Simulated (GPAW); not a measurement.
## 1T-PbSSe monolayer: dipole along the normal against field, fitted and tested on a withheld row

System: 1T-PbSSe monolayer, 1 Se, 1 Pb and 1 S in the cell. Cell as run: a = 3.923, b = 3.923, c = 17.209 Å, angles 90.0, 90.0, 120.0°, 3 atoms. From the study “1T-PbSSe monolayer in an electric field”.

Method: GPAW, PAW setups; layer in a repeated cell with vacuum, relaxation of atoms and in-plane cell; induced dipole against applied field (GPAW 26.7.0). Settings shared by all rows: cutoff 400 eV. The relaxation of atoms and cell ran in a fully periodic cell without the dipole layer, so the atoms of this polar layer felt a small spurious field. The layer's cell and atoms come from the relaxation; spin-orbit coupling and temperature are left out.

Results; the value marked ? is withheld:

| field (V/Å) | dipole along the normal (e·Å) |
| --- | --- |
| -0.2 | -0.1031 |
| -0.1 | -0.0649 |
| -0.05 | -0.0457 |
| 0 | -0.0266 |
| 0.05 | -0.0075 |
| 0.1 | 0.0117 |
| 0.2 | 0.0499 |
| 0.3 | ? |

**Question.** What dipole along the normal should the row at field = 0.3 V/Å hold? Fit a suitable law to the other rows.

**Law.** In a weak field the induced dipole is proportional to the field, so the points should lie on a straight line whose intercept is the permanent dipole. In symbols, p = c0 + c1 F, with dipole along the normal in e·Å.

**Fit.** Least squares on 7 rows: the means are -3.9651e-18 for F and -0.0266 for the value; the sums about the means are Sxx = 0.105 and Sxy = 0.04017. So c1 = Sxy/Sxx = 0.382571 and c0 = -0.0266 − c1 × (-3.9651e-18) = -0.0266.

| field (V/Å) | computed | fit | computed − fit |
| --- | --- | --- | --- |
| -0.2 | -0.1031 | -0.10311 | 0.00001 |
| -0.1 | -0.0649 | -0.06486 | -0.00004 |
| -0.05 | -0.0457 | -0.04573 | 0.00003 |
| 0 | -0.0266 | -0.02660 | 0.00000 |
| 0.05 | -0.0075 | -0.00747 | -0.00003 |
| 0.1 | 0.0117 | 0.01166 | 0.00004 |
| 0.2 | 0.0499 | 0.04991 | -0.00001 |

The slope, 0.383 e Å²/V, is the response of the cell; times 14.40 eV Å it is a polarisability volume α of 5.51 Å³. Over the cell's area of 13.33 Å², 4πα/A = 5.2 Å, which in a slab model is d (1 − 1/ε).

**Prediction.** At field = 0.3 V/Å the law predicts 0.08817 e·Å. The computed value is 0.0883 e·Å, 0.00013 above the prediction (0.1 % of it). The row lies beyond the fitted rows, so this is an extrapolation. The miss is 4.5 times the rms residual of the fit, 0.00003.

Measured cost of this study's runs, whether or not they are used above (GPAW, whole script, PBE, PbSeS, 3 atoms, k-mesh 9×9, cutoff 400 eV): 8 runs, 25 to 70 s each, on 1 thread of Arm Neoverse V1, shared host.

[Hosts, paths, dates, database ids (printed as entryN), source tags and the programs' standing remarks are cut or masked in the printed files.]
